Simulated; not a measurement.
## Sensitivity of the G0W0 gap of GaN (honeycomb monolayer)

A base run on GaN (honeycomb monolayer), then changed inputs.

Program: an electronic-structure code. Level of theory: G0W0 on PBE, plane waves, PAW; PAW set soft_1. Results are calculated unless marked as measured.

## Step 1: Set-up

The cell holds 2 atoms: 1 Ga and 1 N. Its edges and angles: a = 3.212 Å, b = 3.212 Å, c = 23.200 Å, α = 90.0°, β = 90.0°, γ = 120.0°. Vacuum lies along c.

The structure was relaxed with PBE. The runs that relaxed it are not among those shown. The Coulomb interaction is cut off across the vacuum.

## Step 2: The base run: 9×9×1 mesh, 252 empty bands, screening to 66 eV, PAW set soft_1 files

Now the one-shot GW correction: screening in the RPA, then the self-energy of the levels asked for. This step takes PAW set soft_1 files.

Contents of input.yaml:

```yaml
crystal:
  lattice:
    - [3.2121602344, 0.0, 0.0]
    - [-1.6060801172, 2.781812364, 0.0]
    - [0.0, 0.0, 23.2]
  atoms:
    - { symbol: Ga, position: [0.3333333333, 0.6666666667, 0.4999998985] }
    - { symbol: "N", position: [0.6666666667, 0.3333333333, 0.5000001015] }
  periodic: [true, true, false]
kpoints:
  mp_grid: { grid: [9, 9, 1] }
hamiltonian:
  xc: pbe
  pseudopotentials: { kind: paw, paw: { folder: soft_1 } }
scf:
  occupations: { method: fixed }
gw:
  n_empty_bands: 252
  ecut_chi: 66.0
  qp_bands: [v2, c2]
  qp_kpoints: band_edges
  screening: { model: contour_deformation }
```

Launch:

```console
> dft run input.yaml --threads 3 --pin off --max-ram 92160MiB --backend cuda --events-out ev --progress --plain --runs-dir out --devices 1 --max-vram 13GiB
```

Numbers of over 12 decimals in the logs are rounded to 6 here.

The program printed:

```text
Warning: the atoms were moved onto the symmetric positions of the space group found under crystal.symmetry.tolerance 1.0e-5 (fractional; no operation is sought that the atoms, as they stand in a round, miss by more than twice it, and no atom is moved by as much as it), and the run uses the moved positions. Before a round's move an operation carried an atom to 4.71e-6 Å from where it should land, the largest such dist [...]
GPUs: using 1 of 1 available (devices: 1).
Engine: dft, x86_64-unknown-linux-gnu
Pseudopotentials: kind: paw
Pseudopotential: Ga, paw, valence charge 13, recommended cutoff 420 eV (normal), soft_1/Ga.paw
Pseudopotential: N, paw, valence charge 5, recommended cutoff 420 eV (normal), soft_1/N.paw
Functional definition: PBE
  parameter kappa = 0.804
  parameter beta = 0.066725
  exchange = pbe_x(kappa = kappa, mu = beta*pi^2/3)
  correlation = pbe_c(beta = beta)
device memory: the entry about to start is reckoned to put 0.8 GiB on a device that reports 50.7 GiB free (of which the cap on the GPU budget leaves the run 13.0 GiB)
GPU FFT provider: cuFFT
GPU libraries: cuBLAS 13.8.2, cuFFT 12.4.0, cuSOLVER 12.3.4
Crystal: 2 atoms, lattice volume = 207.307 Å³
Basis set: ecut = 420 eV, 4085 PW (Γ)
Bands: 13, of which v1, the nominal top of the filled ones, is band 9 counted from 1 (8 counted from 0)
Symmetry: 12 space group operations
Space group: P-6m2 (ITA 187), of the structure as read, at distance tolerance 5.9e-5 Å
k-points: 12 of 81 (time reversal used)
Non-local potential: Ga, projectors of the file, l = 0: 2, l = 1: 2, l = 2: 3, l = 3: 1
Non-local potential: N, projectors of the file, l = 0: 2, l = 1: 2, l = 2: 1
PAW form: soft (Blöchl's): semilocal exchange-correlation on the pseudo side does not see the compensation charge
PAW one-centre angular grid: Ga, 590 points (default); XC on 64 Gauss nodes
PAW one-centre angular grid: N, 110 points (default); XC on 64 Gauss nodes
Initial density: superposition of atomic densities (neutral atoms: chi_scale 0, normalization atom)
Initial wavefunctions: pseudopotential atomic-orbital guess
GPU buffer pool allocated for 92160 grid points (all kernels)
GPU transforms: local potential and band sums: pruned to the plane-wave sphere, on 24×24×160
Functional: x = pbe(κ = 0.804, μ = 0.219515), c = pbe(β = 0.066725)
SCF iter   1: F=—  HF=-4170.025186 eV  |F-HF|=—  |Δ(HF+E_count)|=         —  Δρ=6.16e-2  dr2=1.02e1  ethr=3.10e-3  ⟨swp⟩=6.2  Hψ=929  notcnv=0  defer=22
preconditioner: auto → none  [insulator: Δε(μ)=4.308 eV  Ē_g=16.937 eV  n_scr=12 (ndim 8)  ℏωp=10.9 eV  f_vac=0.785  ε∞_Penn≈1.4]
SCF iter   2: F=—  HF=-4168.245310 eV  |F-HF|=—  |Δ(HF+E_count)|=    1.78e0  Δρ=4.73e-2  dr2=4.05e0  ethr=3.10e-3  ⟨swp⟩=4.0  Hψ=505  notcnv=0  defer=22
[...]
E_paw        = -2122.310172  (= ΣΔE_a)
  E_vpaw       = -432.075759  (= ΣTr[D̂ρ^β])
  E_aug_tail   = 0.000676  (compensation charges beyond the density's cutoff)
  E_ewald      = 7232.172273
  E_smearing   = -0.000000  (= −TS)
  E_closure    = 0.000000  (closes the sum)
  Σ components = -4167.211753   (vs F -4167.211753, Δ=0.00e0)
--- Band table (eV; the first three rows and the last of 12) ---
  k-point 0: bands = [... 5 lower, -17.7567, -7.8612, -5.5922, -5.5922, -3.1382, -0.5239 (-0.5276°), -0.1405, 0.6263]
  k-point 1: bands = [... 5 lower, -17.6894, -7.6680, -6.5984, -5.8362, -2.4210, -0.3594 (-0.3618°), 0.1635, 0.8194]
  k-point 2: bands = [... 5 lower, -17.4702, -8.3579, -7.1258, -6.4015, -1.3743, -0.0069 (-0.0073°), 0.9339, 1.3602]
  k-point 11: bands = [... 5 lower, -16.2239, -10.8419, -9.5338, -5.2936, -0.2254, 2.0874, 3.5797, 4.0466]
  ° read free of the cell's end (the report's vacuum.weakly_bound_levels)
--- G₀W₀: contour deformation, 6 samples at zero and on the imaginary axis and 3 off it, 81 q-points, 252 empty bands' worth ---
  eigenvalues of the whole cell's RPA ε∞ on this k-mesh (on a slab, of 1 + 4πα/V) = 1.1017, 1.7443, 1.7443; static W/v taken at q = 0 is 0.747429
  gw.qp_kpoints: band_edges: 8 of 12 stored k-points solved, in 1 pass; an edge of the gap read off the rows below is read off those points alone
    valence top: of the k-points left out ik 7 came nearest to being solved in a further pass, in band 9 (counted from 1, as in the quasiparticle table): it holds the edge there only if its correction is more favourable than any solved in that band by at least 0.601 eV; those differ by 0.240 eV
    conduction bottom: of the k-points left out ik 5 came nearest to being solved in a further pass, in band 10 (counted from 1, as in the quasiparticle table): it holds the edge there only if its correction is more favourable than any solved in that band by at least 1.401 eV; those differ by 0.243 eV
  `?` marks the rows in doubt; gw_qp.tsv's column doubts and the gw_qp event give each row's grounds
    ik  band        ε_KS         Σx   Σc(E_QP)       V_xc       Z   E_QP_lin       E_QP  E_QP is
     0     8     -5.5922   -24.3638     2.8730   -20.6201  0.7614    -6.4795    -6.4629  root
     0     9     -5.5922   -24.3638     2.8730   -20.6201  0.7614    -6.4795    -6.4629  root
     0    10     -3.1382    -8.7378    -2.7031   -12.5234  0.8135    -2.0330    -2.0557  root
     0    11     -0.5239    -2.2004    -1.3548    -4.1296  0.8760     0.0556     0.0504  root
     1     8     -6.5984   -23.3542     2.8522   -19.5518  0.7543    -7.5733    -7.5486  root
     1     9     -5.8362   -24.0337     2.9248   -20.2183  0.7592    -6.7450    -6.7268  root
     1    10     -2.4210    -8.7684    -2.5410   -12.3847  0.8084    -1.3212    -1.3457  root
     1    11     -0.3594    -2.5768    -1.4908    -4.7094  0.8664     0.2896     0.2824  root
[...]
10    11      1.5169    -8.8677    -3.9330   -14.1851  0.7543     2.9921     2.9012  root
    11     8     -9.5338   -20.0918     3.7840   -15.2597  0.7051   -10.6355   -10.5819  root
    11     9     -5.2936   -21.0767     3.0887   -17.0944  0.7402    -6.2082    -6.1872  root
    11    10     -0.2254    -5.2396    -3.4324    -9.6559  0.7966     0.7844     0.7584  root
    11    11      2.0874    -9.4951    -4.3282   -15.3099  0.7324     3.6834     3.5740  root ?
[key lines of the parts left out:]
SCF converged after 9 iterations
Free energy (F): -4167.211753 eV
Fermi energy:    -5.293605 eV
```

It took 21 s on 1 × NVIDIA H100 80GB HBM3 (shared by 6 runs) with 3 threads of AMD EPYC 7R13 (Zen 3), shared host; peak memory 1.4 GiB; 26 s of CPU time.

In the SCF lines HF is the Harris–Foulkes energy and dr2 the Hartree energy of the density residual, in eV; the loop may stop once dr2 is under the threshold and the program's other checks hold. Hψ counts applications of the Hamiltonian.

This step gave:

```
bands summed                                 : 261
plane waves in the screening matrix          : 247
q-points in the mesh                         : 81
G0W0 gap on the mesh                         : 4.132 eV
k of the valence top                         : 0.3333, 0.3333, 0
k of the conduction bottom                   : 0, 0, 0
starting gap on the mesh                     : 2.155 eV
Z at the valence top                         : 0.7402
Z at the conduction bottom                   : 0.8135
least direct G0W0 gap on the computed points : 4.407 eV
```

The gap on the mesh goes from 2.16 eV to 4.13 eV, a correction of +1.98 eV. Between the two edge states, bare exchange in place of the xc potential would open the gap by 7.77 eV, and correlation takes back 5.79 eV.

## Step 3: Variant: frequency model

Changes to input.yaml since step 2:

```diff
@@ -21,2 +21,2 @@
   qp_kpoints: band_edges
-  screening: { model: contour_deformation }
+  screening: { model: godby_needs }
```

The program printed:

```text
[...]
GPUs: using 1 of 1 available (devices: 1).
[...]
GPU FFT provider: cuFFT
GPU libraries: cuBLAS 13.8.2, cuFFT 12.4.0, cuSOLVER 12.3.4
Crystal: 2 atoms, lattice volume = 207.307 Å³
Basis set: ecut = 420 eV, 4085 PW (Γ)
Bands: 13, of which v1, the nominal top of the filled ones, is band 9 counted from 1 (8 counted from 0)
Symmetry: 12 space group operations
[...]
k-points: 12 of 81 (time reversal used)
[...]
GPU buffer pool allocated for 92160 grid points (all kernels)
[...]
SCF iter   1: F=—  HF=-4170.025186 eV  |F-HF|=—  |Δ(HF+E_count)|=         —  Δρ=6.16e-2  dr2=1.02e1  ethr=3.10e-3  ⟨swp⟩=6.2  Hψ=929  notcnv=0  defer=22
[...]
SCF iter   9: F=-4167.211753 eV  HF=-4167.211753 eV  |F-HF|=3.26e-8  |Δ(HF+E_count)|=   1.24e-7  Δρ=3.72e-6  dr2=3.44e-8  ethr=5.56e-10  ⟨swp⟩=9.6  Hψ=940  notcnv=0
SCF 1 converged in 9 iterations: F = -4167.211753 eV  dr2 = 3.44e-8
[...]
NSCF: frozen V_eff on 12 k-points, pencils in batches of 32, up to order 52
[...]
NSCF: frozen V_eff on 12 k-points
G₀W₀ screening: q 1/12
[... further progress lines ...]
[...]
SCF converged after 9 iterations
Free energy (F): -4167.211753 eV
[...]
Internal energy: -4167.211753 eV  (E = F + TS)
E sigma→0 (E₀):  -4167.211753 eV
Fermi energy:    -5.293605 eV
[...]
--- Band table (eV; the first three rows and the last of 12) ---
  k-point 0: bands = [... 5 lower, -17.7567, -7.8612, -5.5922, -5.5922, -3.1382, -0.5239 (-0.5276°), -0.1405, 0.6263]
  k-point 1: bands = [... 5 lower, -17.6894, -7.6680, -6.5984, -5.8362, -2.4210, -0.3594 (-0.3618°), 0.1635, 0.8194]
  k-point 2: bands = [... 5 lower, -17.4702, -8.3579, -7.1258, -6.4015, -1.3743, -0.0069 (-0.0073°), 0.9339, 1.3602]
  k-point 11: bands = [... 5 lower, -16.2239, -10.8419, -9.5338, -5.2936, -0.2254, 2.0874, 3.5797, 4.0466]
  ° read free of the cell's end (the report's vacuum.weakly_bound_levels)
--- G₀W₀: ω_p = 43.9972 eV, 81 q-points, 252 empty bands' worth ---
[...]
GN-PPA: 812910/5172391 pairs with Re ω̃² < 0 across q-mesh
[...]
0     8     -5.5922   -24.3638     2.8407   -20.6201  0.7958    -6.5021    -6.4951  root
     0     9     -5.5922   -24.3638     2.8407   -20.6201  0.7958    -6.5021    -6.4951  root
     0    10     -3.1382    -8.7378    -2.6983   -12.5234  0.8441    -2.0428    -2.0510  root
     0    11     -0.5239    -2.2004    -1.3223    -4.1296  0.9156     0.0751     0.0829  root
     1     8     -6.5984   -23.3542     2.7823   -19.5518  0.7940    -7.6335    -7.6184  root
     1     9     -5.8362   -24.0337     2.8842   -20.2183  0.7949    -6.7753    -6.7674  root
     1    10     -2.4210    -8.7684    -2.5215   -12.3847  0.8408    -1.3153    -1.3262  root
     1    11     -0.3594    -2.5768    -1.4698    -4.7094  0.8755     0.2862     0.3034  root
[...]
10    10     -0.2563    -5.4172    -3.2857    -9.7086  0.8428     0.7595     0.7494  root
    10    11      1.5169    -8.8677    -3.7202   -14.1851  0.8166     3.1417     3.1141  root ?
    11     8     -9.5338   -20.0918     3.5280   -15.2597  0.7794   -10.8738   -10.8379  root
    11     9     -5.2936   -21.0767     2.9997   -17.0944  0.7857    -6.2861    -6.2761  root
    11    10     -0.2254    -5.2396    -3.4139    -9.6559  0.8429     0.7872     0.7770  root
    11    11      2.0874    -9.4951    -4.0825   -15.3099  0.8157     3.9311     3.8198  root ?
```

It took 25 s on 1 × NVIDIA H100 80GB HBM3 (shared by 6 runs) with 3 threads; peak memory 1.7 GiB.

The G0W0 gap on the mesh is 4.225 eV.

Against the base:

| setting | base | variant |
| --- | --- | --- |
| frequency model | contour deformation | plasmon pole |

| quantity | variant | base |
| --- | --- | --- |
| starting gap on the mesh | 2.155 | 2.155 |
| G0W0 gap on the mesh | 4.225 | 4.132 |
| least direct G0W0 gap on the computed points | 4.444 | 4.407 |
| Z at the valence top | 0.786 | 0.740 |
| Z at the conduction bottom | 0.844 | 0.814 |

## Step 4: Outcome

- base: 4.13 eV, 21 s
- frequency model: 4.23 eV, 25 s

Frequency model: the gap moves by +0.09 eV. All runs here use a coarse mesh and modest cutoffs; they test settings and are not final values. The mesh in the plane is coarse for a sheet; gap and any exciton binding can still move on denser ones. The many-body steps are scalar-relativistic: spin-orbit coupling is not in them.

[Paths, hosts, dates, memory and timing lines, banners, echoed tables and standing remarks are left out of the program output.]

[Logs are printed without paths, hosts, clocks, repeated set-up lines and the standing remarks that a program may print on its own settings, such as how far it seeks lower states.]

[Runs of the session that timed out or met a known fault of the program may be left out.]

[Cells called generated may have been cut or substituted from an entry of the Crystallography Open Database or the Materials Project.]

[Hosts, paths, dates, database ids (printed as entryN), source tags and the programs' standing remarks are cut or masked in the printed files.]
